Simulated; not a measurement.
# Calculated records

```yaml
crystal:
  lattice:
    - [-1.965, 1.965, 4.948]
    - [1.965, -1.965, 4.948]
    - [1.965, 1.965, -4.948]
  atoms:
    - { symbol: Cd, position: [0.0, 0.0, 0.0] }
    - { symbol: Ga, position: [0.624, 0.624, 0.0] }
    - { symbol: Ga, position: [0.376, 0.376, 0.0] }
    - { symbol: V, position: [0.25, 0.75, 0.5], spin: 2.0 }
    - { symbol: V, position: [0.75, 0.25, 0.5], spin: 2.0 }
magnetization:
  spin_polarized: true
kpoints:
  mp_grid: { grid: [10, 10, 10] }
scf:
  occupations: { method: fermi_dirac, width: 0.05 }
hamiltonian:
  xc: pbe
  pseudopotentials: { kind: paw, paw: { folder: soft_1 } }
relax:
  f_tol: 0.015
  max_steps: 70
  cell: {}
output:
  forces: true
  stress: true
# title: A hypothetical structure for V2CdGa2
# method: DFT, PBE, plane-wave PAW, files of the set soft_1, scalar-relativistic, ferromagnetic start, cell and ions relaxed at zero pressure; PAW set soft_1
# program: unnamed code
# settings: cutoff 420 eV, 10×10×10 k-mesh, Fermi-Dirac occupations, smearing width 0.05 eV, collinear spin, PAW set soft 1, starting moments 0 0 0 2 2 μB
# cost: 1 run, 2 min in all on 4 threads of Intel Xeon Platinum 8488C (Sapphire Rapids), shared host (the runs of this entry)
# notes: In doubt: warnings of the run leave room for a lower electronic state, so energies may not be the lowest and differences between runs may mislead. The run is spin-polarised, with a total moment of -1.63 μB a cell (absolute 1.70). The program’s warnings: other magnetic order and seeded moment not kept. The program estimates, without running it, that another magnetic order lies lower than the one relaxed here.
# space group, relaxed: I4/mmm
# conventional cell: a = 3.835, b = 3.835, c = 11.840 Å; α = 90.0°, β = 90.0°, γ = 90.0°
# volume per atom: 17.41 Å³ (guess 15.28)
# total moment: 1.63 μB in the cell of 5 atoms
```

```yaml
crystal:
  lattice:
    - [1.6645, 0.960999523, 8.334]
    - [-1.6645, 0.960999523, 8.334]
    - [0.0, -1.921999046, 8.334]
  atoms:
    - { symbol: Ti, position: [0.621933333, 0.621933333, 0.621933333] }
    - { symbol: Ti, position: [0.378066667, 0.378066667, 0.378066667] }
    - { symbol: Ti, position: [0.5, 0.5, 0.5] }
    - { symbol: S, position: [0.774766667, 0.774766667, 0.774766667] }
    - { symbol: S, position: [0.225233333, 0.225233333, 0.225233333] }
    - { symbol: O, position: [0.0, 0.0, 0.0] }
kpoints:
  mp_grid: { grid: [9, 9, 9] }
scf:
  occupations: { method: fermi_dirac, width: 0.05 }
hamiltonian:
  xc: pbe
  pseudopotentials: { kind: paw, paw: { folder: soft_1 } }
relax:
  f_tol: 0.015
  max_steps: 70
  cell: {}
output:
  forces: true
  stress: true
# title: Ti3S2O: relaxing a made-up structure
# method: DFT, PBE, plane-wave PAW, files of the set soft_1, scalar-relativistic, no spin, cell and ions relaxed at zero pressure; PAW set soft_1
# program: unnamed code
# settings: cutoff 420 eV, 9×9×9 k-mesh, Fermi-Dirac occupations, smearing width 0.05 eV, PAW set soft 1
# cost: 1 run, 20 s in all on 4 threads of Intel Xeon Platinum 8488C (Sapphire Rapids), shared host (the runs of this entry)
# notes: This run has no spin polarisation, although Ti can carry a moment. The runs have no spin, and magnetism wasn’t tested.
# space group, relaxed: R-3m
# conventional cell: a = 3.262, b = 3.262, c = 25.877 Å; α = 90.0°, β = 90.0°, γ = 120.0°
# volume per atom: 13.25 Å³ (guess 13.33)
```

[Logs are printed without paths, hosts, clocks, repeated set-up lines and the standing remarks that a program may print on its own settings, such as how far it seeks lower states.]

[Hosts, paths, dates, database ids (printed as entryN), source tags and the programs' standing remarks are cut or masked in the printed files.]
